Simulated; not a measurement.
Below: the Eliashberg function α²F against phonon energy of HfTa2 in the C11b ordering, space group I4/mmm.

Level of theory: DFT PBEsol, scalar-relativistic, plane waves, PAW. Run with cutoff 420 eV, 9×9×9 k-mesh, Methfessel-Paxton occupations, smearing width 0.2 eV, 12×12×12 scattering mesh, 3×3×3 q-mesh. The program's warnings: phonon interpolation lacks quadrupole term. The resistivity is not converged: the component that moves most changes by 53 % between the two finest meshes at 300 K. No spin–orbit coupling, which matters for Hf and Ta. The structure is a hand-built model.

The structure was built from a prototype and need not be the compound's stable phase.

The Eliashberg function α²F has structure finer than the step of the table below, so its rows give means over 0.5 meV, whole bins alone (the curve runs from 0.076 to 19.4 meV). Peaks (meV: height): α²F 6.16: 0.334, 10.27: 0.716, 12.09: 0.66, 13.01: 0.648, 13.92: 0.849, 17.26: 0.741; α²F tr 10.27: 0.755, 12.09: 0.683, 13.01: 0.664, 13.92: 0.871, 17.26: 0.699.

The Eliashberg function α²F by phonon energy; means over each step:

```csv
phonon energy (meV),α²F,α²F tr
1.0,7.8e-5,1.1e-5
1.5,4.1e-4,1.6e-4
2.0,0.00158,6.3e-4
2.5,0.00355,0.00170
3.0,0.00598,0.00326
3.5,0.00914,0.00550
4.0,0.0141,0.00945
4.5,0.0208,0.0152
5.0,0.0313,0.0250
5.5,0.0507,0.0431
6.0,0.225,0.193
6.5,0.293,0.267
7.0,0.242,0.228
7.5,0.310,0.298
8.0,0.319,0.309
8.5,0.353,0.347
9.0,0.475,0.473
9.5,0.625,0.613
10.0,0.661,0.655
10.5,0.581,0.607
11.0,0.389,0.397
11.5,0.460,0.468
12.0,0.552,0.574
12.5,0.422,0.443
13.0,0.540,0.551
13.5,0.557,0.559
14.0,0.790,0.811
14.5,0.645,0.656
15.0,0.570,0.562
15.5,0.507,0.495
16.0,0.430,0.420
16.5,0.465,0.446
17.0,0.662,0.624
17.5,0.654,0.607
18.0,0.560,0.513
18.5,0.459,0.399
19.0,0.254,0.192
```

Question: Describe the result.

λ = 2∫α²F(ω)/ω dω weights soft modes most: the lower half of the spectrum holds 20 % of the area but 32 % of λ. Twice the integral of α²F/ω over this curve gives λ = 1.1, half of it from below 11.5 meV. Distinct peaks of the Eliashberg function α²F (α²F) stand at 10.27, 12.09, 13.01, 13.92 and 17.26 meV; the one at 13.9 meV is strongest.

The run (DFPT phonons and electron-phonon coupling, PBEsol, HfTa2, 3 atoms, k-mesh 9×9×9, cutoff 420 eV, q-mesh 3×3×3, dense mesh 12×12×12) took 22 min on 4 threads of Arm Neoverse V1, shared host.

[Logs are printed without paths, hosts, clocks, repeated set-up lines and the standing remarks that a program may print on its own settings, such as how far it seeks lower states.]

[Hosts, paths, dates, database ids (printed as entryN), source tags and the programs' standing remarks are cut or masked in the printed files.]
